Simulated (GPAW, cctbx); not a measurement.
# What do these deviations say about the bonding?

TiO2, P4_2/mnm (no. 136), a = 4.6484 Å, b = 4.6484 Å, c = 2.9722 Å, α = 90.00°, β = 90.00°, γ = 90.00°.

| atom | mult. | x | y | z |
| --- | --- | --- | --- | --- |
| Ti1 | 2 | 0 | 0 | 0 |
| O1 | 4 | 0.3048 | 0.3048 | 0 |

The structure was built from the rutile structure type, with a starting volume within about 10 % of a database entry's, and then relaxed; it need not be the stable form.

Absolute values of the static structure factors of the conventional cell from DFT (PBE, GPAW) against free spherical atoms, in electrons:

```
hkl  d (Å)  free atoms  crystal
110  3.287       38.00    37.95
101  2.504       24.45    23.74
200  2.324       14.60    13.56
111  2.205       18.23    19.17
210  2.079       11.80    12.39
211  1.704       31.04    31.00
220  1.643       35.73    35.87
002  1.486       39.09    39.02
310  1.470       20.20    19.93
221  1.438        5.68     5.89
```

**Question.** Which way does charge move, and which reflections show it best?

Project each element's phase sum on the total phase. |F| rises if density moves to atoms that scatter in phase and falls if it moves to atoms that scatter against it; the rule is for low angles, since changes of shape take over beyond. Where all elements are in phase the terms compete, and the compactness of the donor's and the acceptor's density matters too.

| hkl | Ti in phase | O in phase | change (e) | (%) |
| --- | --- | --- | --- | --- |
| 110 | +2.0 | +0.5 | -0.05 | -0.1 |
| 101 | +2.0 | -1.4 | -0.71 | -2.9 |
| 200 | +2.0 | -3.1 | -1.04 | -7.1 |
| 111 | 0.0 | +3.5 | +0.93 | +5.1 |
| 210 | 0.0 | +2.4 | +0.59 | +5.0 |
| 211 | +2.0 | +1.0 | -0.04 | -0.1 |
| 220 | +2.0 | +2.4 | +0.14 | +0.4 |
| 002 | +2.0 | +4.0 | -0.08 | -0.2 |

Low-angle reflections that set elements apart and change by more than 0.05 e: 101, 200, 111 and 210 (110 and 211 hardly move and tell little). The signs fit a gain of density on O and a loss on Ti. The best witness is 200, -7.1 %, where O enters with -3.1. The real-space density agrees: Voronoi charges Ti +0.50, O -0.25 e. The shortest bond, Ti–O, has Δρ = +0.12 e/Å³ at its midpoint, on a slope that rises towards one atom. Limits: no Hubbard U on Ti.

Wall times of the underlying runs (TiO2), on shared hosts:

| program | run | level | atoms | k-mesh | cutoff | hardware | wall time |
| --- | --- | --- | --- | --- | --- | --- | --- |
| GPAW | relaxation | PBE | 6 | 5×3×3 | 900 eV | 4 MPI ranks of Arm Neoverse V2 | 66 s |
| GPAW | SCF and density | PBE | 6 | 6×4×4 | 550 eV | 4 MPI ranks of Arm Neoverse V2 | 16 s |
| cctbx | structure factors | – | – | – | – | 1 thread of Arm Neoverse V2 | 0.24 s |

Each time is that of one step. Some steps read the files of earlier runs, which need not all be listed here.

[Outputs are excerpts: Python notices, other lines and further rows are left out; steps that failed or that the build refused (PBEsol, TPSS) are not shown.]

[Logs are printed without paths, hosts, clocks, repeated set-up lines and the standing remarks that a program may print on its own settings, such as how far it seeks lower states.]
